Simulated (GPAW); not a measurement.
# A Zn chain with a Cl atom on top of one atom: converging a transmission

Aim: the cheapest settings that leave the conductance of a Zn chain with a Cl atom on top of one atom unchanged.

Main program and level: GPAW 26.7.0; GPAW LCAO, PAW setups; Landauer transmission from Green's functions with principal layers (ASE), zero bias.

Report form: the programs' logs are mostly left out.

## Step 1: The starting structure

The cell holds 14 atoms: 13 Zn and 1 Cl. Cell: a = 9.000 Å, b = 9.000 Å, c = 33.800 Å, α = 90.0°, β = 90.0°, γ = 90.0°. Regions: left lead, 6 atoms (6 Zn); channel, 2 atoms (1 Zn and 1 Cl); right lead, 6 atoms (6 Zn). Vacuum lies along a and b. The structure is stacked along c, and the current runs across the ab planes.

## Step 2: Base settings

All settings start at ordinary values; they are then varied in turn, with meshes following the cell where its length changes.

run.py

```python
import json
import numpy as np
from ase import Atoms
from ase.transport.calculators import TransportCalculator
from gpaw import GPAW, FermiDirac
from gpaw.lcao.tools import get_lcao_hamiltonian
from scipy.linalg import eigh

# The junction with lead layers at both ends, along the third cell vector
device = Atoms(
    ['Zn', 'Zn', 'Zn', 'Zn', 'Zn', 'Zn', 'Zn', 'Cl', 'Zn', 'Zn', 'Zn', 'Zn', 'Zn', 'Zn'],
    positions=[
        [4.50000, 4.50000, 1.30000],
        [4.50000, 4.50000, 3.90000],
        [4.50000, 4.50000, 6.50000],
        [4.50000, 4.50000, 9.10000],
        [4.50000, 4.50000, 11.70000],
        [4.50000, 4.50000, 14.30000],
        [4.50000, 4.50000, 16.90000],
        [6.53410, 4.50000, 16.90000],
        [4.50000, 4.50000, 19.50000],
        [4.50000, 4.50000, 22.10000],
        [4.50000, 4.50000, 24.70000],
        [4.50000, 4.50000, 27.30000],
        [4.50000, 4.50000, 29.90000],
        [4.50000, 4.50000, 32.50000]],
    cell=[[9.0, 0.0, 0.0], [0.0, 9.0, 0.0], [0.0, 0.0, 33.8]],
    pbc=True)

# One principal layer of the lead: the first 4 atoms of the device
lead = Atoms(
    ['Zn', 'Zn', 'Zn', 'Zn'],
    positions=[
        [4.50000, 4.50000, 1.30000],
        [4.50000, 4.50000, 3.90000],
        [4.50000, 4.50000, 6.50000],
        [4.50000, 4.50000, 9.10000]],
    cell=[[9.0, 0.0, 0.0], [0.0, 9.0, 0.0], [0.0, 0.0, 10.4]],
    pbc=True)

settings = dict(mode='lcao', basis='dzp', xc='PBE', h=0.2,
                occupations=FermiDirac(0.1), maxiter=250,
                mixer=dict(beta=0.1, nmaxold=8, weight=100.0),
                convergence=dict(density=0.0001))
energies = np.arange(-2, 2 + 1e-9, 0.05)
eta = 0.0001
n1, n2 = 1, 1
# k and -k transmit alike, so half of the mesh across the current serves
mesh = [(i, j) for i in range(n1) for j in range(n2) if (i, j) <= (-i % n1, -j % n2)]
weights = np.array([1 if (i, j) == (-i % n1, -j % n2) else 2 for i, j in mesh]) / (n1 * n2)

# [... helper functions left out ...]
fermi_lead = ground_state(lead, (1, 1, 11), 'lead.txt')
fermi_device = ground_state(device, (1, 1, 3), 'device.txt')
# [... loop over the mesh left out, but for ...]
        # Shift the lead onto the potential of the device's first layer
        shift = ((H[:, 0, 0] - H0[:, 0, 0]) / S0[0, 0]).real.mean()
# [...]
kT = 8.617333e-5 * 77
bias = [0.1, 0.2, 0.5, 1.0, 1.5, 2.0]
# [... integrals and printing left out ...]
```

Started as:

```bash
> OMP_NUM_THREADS=1 OPENBLAS_NUM_THREADS=2 python run.py
```

Elapsed: 45 s, on 2 threads of Intel Xeon 6975P-C (Granite Rapids), shared host; peak memory 1.2 GiB.

Numbers from this step:

* conductance: 0.7598 G₀
* thermopower: 6.388 μV/K
* largest coupling past the next principal layer: 2.45e-7 eV
* largest misfit of the first principal layer: 0.04703 eV
* shift that aligns the lead: -0.02002 eV
* basis functions of the junction: 286
* basis functions of a principal layer: 84
* transmission at the Fermi level (one spin): 0.7674

One spin. The transmission, zone mean by energy, zero at the Fermi level:

| energy (eV) | transmission, zone mean |
| --- | --- |
| -2.000 | 0.0900 |
| -1.800 | 0.135 |
| -1.600 | 0.214 |
| -1.400 | 0.335 |
| -1.200 | 0.494 |
| -1.000 | 0.668 |
| -0.800 | 0.826 |
| -0.600 | 0.940 |
| -0.400 | 0.995 |
| -0.350 | 0.999 |
| -0.200 | 0.976 |
| 0.000 | 0.767 |
| 0.200 | 6.2e-4 |
| 0.400 | 0.00244 |
| 0.600 | 0.0102 |
| 0.800 | 0.617 |
| 1.000 | 0.922 |
| 1.200 | 1.07 |
| 1.400 | 1.21 |
| 1.600 | 1.37 |
| 1.800 | 1.54 |
| 2.000 | 1.67 |

Not self-consistent under bias; the bias window is split evenly. The current through one cell, from the zero-bias transmission by bias:

| bias (V) | current through one cell, from the zero-bias transmission (μA) |
| --- | --- |
| 0.100 | 5.78 |
| 0.200 | 10.8 |
| 0.500 | 22.2 |
| 1.000 | 41.5 |
| 1.500 | 60.1 |
| 2.000 | 89.3 |

Couplings past the next layer reach 2.4e-7 eV, small enough to drop; the matrix elements of the cell's first layer differ from the bulk lead's by up to 0.047 eV. That layer keeps its own values in the calculation, and only beyond it is the lead taken as perfect. The Fermi levels of lead and junction count from different zeros of potential, one for each periodic cell; with both set to zero, the small remaining shift is what aligns them. By hand: G = 0.7598 × 77.48 μS = 58.9 μS, a resistance of 17.0 kΩ; at 0.1 V a linear junction would pass 5.89 μA, and the integral over the bias window gives 5.78 μA. Mott's formula, S = -(π²/3)(k_B²T/e) d ln T/dE, has the prefactor 1.88 μV/K·eV at 77 K; T = 0.8591 at -0.05 eV and 0.6093 at 0.05 eV give a slope of -3.44 per eV and S = 6.46 μV/K, beside 6.39 μV/K from the thermal integral, which interpolates the same grid.

## Step 3: Varying the lead periods between scatterer and principal layer, 10 atoms: buffer = 0

Lead periods next to the scatterer let its potential die away before the semi-infinite lead is joined.

System of this step: Zn chain with a Cl atom on top of one atom. The cell holds 10 atoms: 9 Zn and 1 Cl. Cell: a = 9.000 Å, b = 9.000 Å, c = 23.400 Å, α = 90.0°, β = 90.0°, γ = 90.0°. Regions: left lead, 4 atoms (4 Zn); channel, 2 atoms (1 Zn and 1 Cl); right lead, 4 atoms (4 Zn). Vacuum lies along a and b. The structure is stacked along c, and the current runs across the ab planes.

Edit run.py of step 2 so:

```diff
@@ -10,3 +10,3 @@
 device = Atoms(
-    ['Zn', 'Zn', 'Zn', 'Zn', 'Zn', 'Zn', 'Zn', 'Cl', 'Zn', 'Zn', 'Zn', 'Zn', 'Zn', 'Zn'],
+    ['Zn', 'Zn', 'Zn', 'Zn', 'Zn', 'Cl', 'Zn', 'Zn', 'Zn', 'Zn'],
     positions=[
@@ -17,12 +17,8 @@
         [4.50000, 4.50000, 11.70000],
+        [6.53410, 4.50000, 11.70000],
         [4.50000, 4.50000, 14.30000],
         [4.50000, 4.50000, 16.90000],
-        [6.53410, 4.50000, 16.90000],
         [4.50000, 4.50000, 19.50000],
-        [4.50000, 4.50000, 22.10000],
-        [4.50000, 4.50000, 24.70000],
-        [4.50000, 4.50000, 27.30000],
-        [4.50000, 4.50000, 29.90000],
-        [4.50000, 4.50000, 32.50000]],
-    cell=[[9.0, 0.0, 0.0], [0.0, 9.0, 0.0], [0.0, 0.0, 33.8]],
+        [4.50000, 4.50000, 22.10000]],
+    cell=[[9.0, 0.0, 0.0], [0.0, 9.0, 0.0], [0.0, 0.0, 23.4]],
     pbc=True)
```

Wall time 32 s (2 threads); peak memory 0.9 GiB.

This step gave:

* conductance: 0.5750 G₀
* largest misfit of the first principal layer: 0.5722 eV
* shift that aligns the lead: -0.07180 eV
* basis functions of the junction: 202
* transmission at the Fermi level (one spin): 0.5992

One spin. The transmission, zone mean by energy, zero at the Fermi level:

| energy (eV) | transmission, zone mean |
| --- | --- |
| -2.000 | 0.0998 |
| -1.800 | 0.153 |
| -1.600 | 0.243 |
| -1.400 | 0.376 |
| -1.200 | 0.542 |
| -1.000 | 0.714 |
| -0.800 | 0.859 |
| -0.600 | 0.958 |
| -0.400 | 0.999 |
| -0.200 | 0.955 |
| 0.000 | 0.599 |
| 0.200 | 9.3e-4 |
| 0.400 | 0.00317 |
| 0.600 | 0.0163 |
| 0.800 | 0.720 |
| 1.000 | 0.949 |
| 1.200 | 1.09 |
| 1.400 | 1.25 |
| 1.600 | 1.42 |
| 1.800 | 1.58 |
| 2.000 | 1.71 |

Not self-consistent under bias; the bias window is split evenly. Current through one cell, from the zero-bias transmission against bias:

| bias (V) | current through one cell, from the zero-bias transmission (μA) |
| --- | --- |
| 0.100 | 4.18 |
| 0.200 | 7.48 |
| 0.500 | 18.3 |
| 1.000 | 37.6 |
| 1.500 | 58.5 |
| 2.000 | 89.9 |

The conductance, 0.575 G₀, lies 24 % below that of the base run. Couplings past the next layer reach 2.4e-7 eV, small enough to drop; the matrix elements of the cell's first layer differ from the bulk lead's by up to 0.57 eV. That layer keeps its own values in the calculation, and only beyond it is the lead taken as perfect.

## Step 4: Lead periods between scatterer and principal layer, 12 atoms: buffer = 1

System of this step: Zn chain with a Cl atom on top of one atom. The cell holds 12 atoms: 11 Zn and 1 Cl. Cell: a = 9.000 Å, b = 9.000 Å, c = 28.600 Å, α = 90.0°, β = 90.0°, γ = 90.0°. Regions: left lead, 5 atoms (5 Zn); channel, 2 atoms (1 Zn and 1 Cl); right lead, 5 atoms (5 Zn). Vacuum lies along a and b. The structure is stacked along c, and the current runs across the ab planes.

Edit run.py of step 3 so:

```diff
@@ -10,3 +10,3 @@
 device = Atoms(
-    ['Zn', 'Zn', 'Zn', 'Zn', 'Zn', 'Cl', 'Zn', 'Zn', 'Zn', 'Zn'],
+    ['Zn', 'Zn', 'Zn', 'Zn', 'Zn', 'Zn', 'Cl', 'Zn', 'Zn', 'Zn', 'Zn', 'Zn'],
     positions=[
@@ -17,8 +17,10 @@
         [4.50000, 4.50000, 11.70000],
-        [6.53410, 4.50000, 11.70000],
         [4.50000, 4.50000, 14.30000],
+        [6.53410, 4.50000, 14.30000],
         [4.50000, 4.50000, 16.90000],
         [4.50000, 4.50000, 19.50000],
-        [4.50000, 4.50000, 22.10000]],
-    cell=[[9.0, 0.0, 0.0], [0.0, 9.0, 0.0], [0.0, 0.0, 23.4]],
+        [4.50000, 4.50000, 22.10000],
+        [4.50000, 4.50000, 24.70000],
+        [4.50000, 4.50000, 27.30000]],
+    cell=[[9.0, 0.0, 0.0], [0.0, 9.0, 0.0], [0.0, 0.0, 28.6]],
     pbc=True)
```

The job ended after 42 s (2 threads; peak memory 1 GiB).

This step gave:

- conductance: 0.7211 G₀
- largest misfit of the first principal layer: 0.1998 eV
- shift that aligns the lead: -0.03419 eV
- basis functions of the junction: 244
- transmission at the Fermi level (one spin): 0.7311

One spin. The transmission, zone mean by energy, zero at the Fermi level:

energy (eV), transmission, zone mean and a bar:
```
   -2.000       0.09 ##
   -1.800       0.14 ##
   -1.600       0.22 ####
   -1.400       0.34 ######
   -1.200       0.50 #########
   -1.000       0.68 ############
   -0.800       0.83 ###############
   -0.600       0.94 #################
   -0.400       1.00 ##################
   -0.350       1.00 ##################
   -0.200       0.97 #################
    0.000       0.73 #############
    0.200       0.02 
    0.400       0.00 
    0.600       0.01 
    0.800       0.64 ###########
    1.000       0.93 ################
    1.200       1.08 ###################
    1.400       1.22 ######################
    1.600       1.37 ########################
    1.800       1.54 ###########################
    2.000       1.69 ##############################
```

Not self-consistent under bias; the bias window is split evenly. The current through one cell, from the zero-bias transmission by bias:

| bias (V) | current through one cell, from the zero-bias transmission (μA) |
| --- | --- |
| 0.100 | 5.45 |
| 0.200 | 9.98 |
| 0.500 | 21.2 |
| 1.000 | 40.5 |
| 1.500 | 59.8 |
| 2.000 | 89.5 |

The conductance, 0.721 G₀, lies 5.1 % below that of the base run. Couplings past the next layer reach 2.4e-7 eV, small enough to drop; the matrix elements of the cell's first layer differ from the bulk lead's by up to 0.20 eV. That layer keeps its own values in the calculation, and only beyond it is the lead taken as perfect.

## Step 5: Lead periods between scatterer and principal layer, 18 atoms: buffer = 4

System of this step: Zn chain with a Cl atom on top of one atom. The cell holds 18 atoms: 17 Zn and 1 Cl. Cell: a = 9.000 Å, b = 9.000 Å, c = 44.200 Å, α = 90.0°, β = 90.0°, γ = 90.0°. Regions: left lead, 8 atoms (8 Zn); channel, 2 atoms (1 Zn and 1 Cl); right lead, 8 atoms (8 Zn). Vacuum lies along a and b. The structure is stacked along c, and the current runs across the ab planes.

Edit run.py of step 4 so:

```diff
@@ -10,3 +10,3 @@
 device = Atoms(
-    ['Zn', 'Zn', 'Zn', 'Zn', 'Zn', 'Zn', 'Cl', 'Zn', 'Zn', 'Zn', 'Zn', 'Zn'],
+    ['Zn', 'Zn', 'Zn', 'Zn', 'Zn', 'Zn', 'Zn', 'Zn', 'Zn', 'Cl', 'Zn', 'Zn', 'Zn', 'Zn', 'Zn', 'Zn', 'Zn', 'Zn'],
     positions=[
@@ -18,3 +18,2 @@
         [4.50000, 4.50000, 14.30000],
-        [6.53410, 4.50000, 14.30000],
         [4.50000, 4.50000, 16.90000],
@@ -22,5 +21,12 @@
         [4.50000, 4.50000, 22.10000],
+        [6.53410, 4.50000, 22.10000],
         [4.50000, 4.50000, 24.70000],
-        [4.50000, 4.50000, 27.30000]],
-    cell=[[9.0, 0.0, 0.0], [0.0, 9.0, 0.0], [0.0, 0.0, 28.6]],
+        [4.50000, 4.50000, 27.30000],
+        [4.50000, 4.50000, 29.90000],
+        [4.50000, 4.50000, 32.50000],
+        [4.50000, 4.50000, 35.10000],
+        [4.50000, 4.50000, 37.70000],
+        [4.50000, 4.50000, 40.30000],
+        [4.50000, 4.50000, 42.90000]],
+    cell=[[9.0, 0.0, 0.0], [0.0, 9.0, 0.0], [0.0, 0.0, 44.2]],
     pbc=True)
@@ -51,3 +57,3 @@
 fermi_lead = ground_state(lead, (1, 1, 11), 'lead.txt')
-fermi_device = ground_state(device, (1, 1, 3), 'device.txt')
+fermi_device = ground_state(device, (1, 1, 2), 'device.txt')
 # [... loop over the mesh left out, but for ...]
```

Elapsed: 66 s, on 2 threads; peak memory 1.4 GiB.

The conductance, 0.800 G₀, lies 5.3 % above that of the base run. Couplings past the next layer reach 2.4e-7 eV, small enough to drop; the matrix elements of the cell's first layer differ from the bulk lead's by up to 0.020 eV. That layer keeps its own values in the calculation, and only beyond it is the lead taken as perfect.

## Step 6: Varying the lead periods between scatterer and principal layer, 22 atoms: buffer = 6

System of this step: Zn chain with a Cl atom on top of one atom. The cell holds 22 atoms: 21 Zn and 1 Cl. Cell: a = 9.000 Å, b = 9.000 Å, c = 54.600 Å, α = 90.0°, β = 90.0°, γ = 90.0°. Regions: left lead, 10 atoms (10 Zn); channel, 2 atoms (1 Zn and 1 Cl); right lead, 10 atoms (10 Zn). Vacuum lies along a and b. The structure is stacked along c, and the current runs across the ab planes.

Edit run.py of step 5 so:

```diff
@@ -10,3 +10,3 @@
 device = Atoms(
-    ['Zn', 'Zn', 'Zn', 'Zn', 'Zn', 'Zn', 'Zn', 'Zn', 'Zn', 'Cl', 'Zn', 'Zn', 'Zn', 'Zn', 'Zn', 'Zn', 'Zn', 'Zn'],
+    ['Zn', 'Zn', 'Zn', 'Zn', 'Zn', 'Zn', 'Zn', 'Zn', 'Zn', 'Zn', 'Zn', 'Cl', 'Zn', 'Zn', 'Zn', 'Zn', 'Zn', 'Zn', 'Zn', 'Zn', 'Zn', 'Zn'],
     positions=[
@@ -21,5 +21,5 @@
         [4.50000, 4.50000, 22.10000],
-        [6.53410, 4.50000, 22.10000],
         [4.50000, 4.50000, 24.70000],
         [4.50000, 4.50000, 27.30000],
+        [6.53410, 4.50000, 27.30000],
         [4.50000, 4.50000, 29.90000],
@@ -29,4 +29,8 @@
         [4.50000, 4.50000, 40.30000],
-        [4.50000, 4.50000, 42.90000]],
-    cell=[[9.0, 0.0, 0.0], [0.0, 9.0, 0.0], [0.0, 0.0, 44.2]],
+        [4.50000, 4.50000, 42.90000],
+        [4.50000, 4.50000, 45.50000],
+        [4.50000, 4.50000, 48.10000],
+        [4.50000, 4.50000, 50.70000],
+        [4.50000, 4.50000, 53.30000]],
+    cell=[[9.0, 0.0, 0.0], [0.0, 9.0, 0.0], [0.0, 0.0, 54.6]],
     pbc=True)
```

It took 94 s on 2 threads; peak memory 1.8 GiB.

One spin. The transmission, zone mean by energy, zero at the Fermi level:

| energy (eV) | transmission, zone mean |
| --- | --- |
| -2.00 | 0.0912 |
| -1.85 | 0.123 |
| -1.70 | 0.174 |
| -1.60 | 0.220 |
| -1.45 | 0.310 |
| -1.30 | 0.421 |
| -1.15 | 0.548 |
| -1.05 | 0.636 |
| -0.90 | 0.761 |
| -0.75 | 0.868 |
| -0.60 | 0.946 |
| -0.50 | 0.980 |
| -0.35 | 0.999 |
| -0.20 | 0.975 |
| -0.05 | 0.874 |
| 0.00 | 0.800 |
| 0.05 | 0.676 |
| 0.20 | 6.6e-6 |
| 0.35 | 0.00180 |
| 0.50 | 0.00557 |
| 0.60 | 0.0114 |
| 0.75 | 0.375 |
| 0.90 | 0.842 |
| 1.05 | 0.982 |
| 1.15 | 1.05 |
| 1.30 | 1.15 |
| 1.45 | 1.26 |
| 1.60 | 1.38 |
| 1.70 | 1.47 |
| 1.85 | 1.58 |
| 2.00 | 1.68 |

The conductance, 0.795 G₀, lies 4.6 % above that of the base run. Couplings past the next layer reach 2.4e-7 eV, small enough to drop; the matrix elements of the cell's first layer differ from the bulk lead's by up to 0.012 eV. That layer keeps its own values in the calculation, and only beyond it is the lead taken as perfect.

## Step 7: Convergence in the lead periods between scatterer and principal layer

The runs and the base run on one axis.

This step: convergence of the conductance (GPAW 26.7.0).

Conductance against lead periods between scatterer and principal layer:

| lead periods between scatterer and principal layer | conductance (G₀) |
| --- | --- |
| 0.00 | 0.575 |
| 1.00 | 0.721 |
| 2.00 | 0.760 |
| 4.00 | 0.800 |
| 6.00 | 0.795 |

(Continued in part 2 of 3.)

[Logs are printed without paths, hosts, clocks, repeated set-up lines and the standing remarks that a program may print on its own settings, such as how far it seeks lower states.]

[Hosts, paths, dates, database ids (printed as entryN), source tags and the programs' standing remarks are cut or masked in the printed files.]
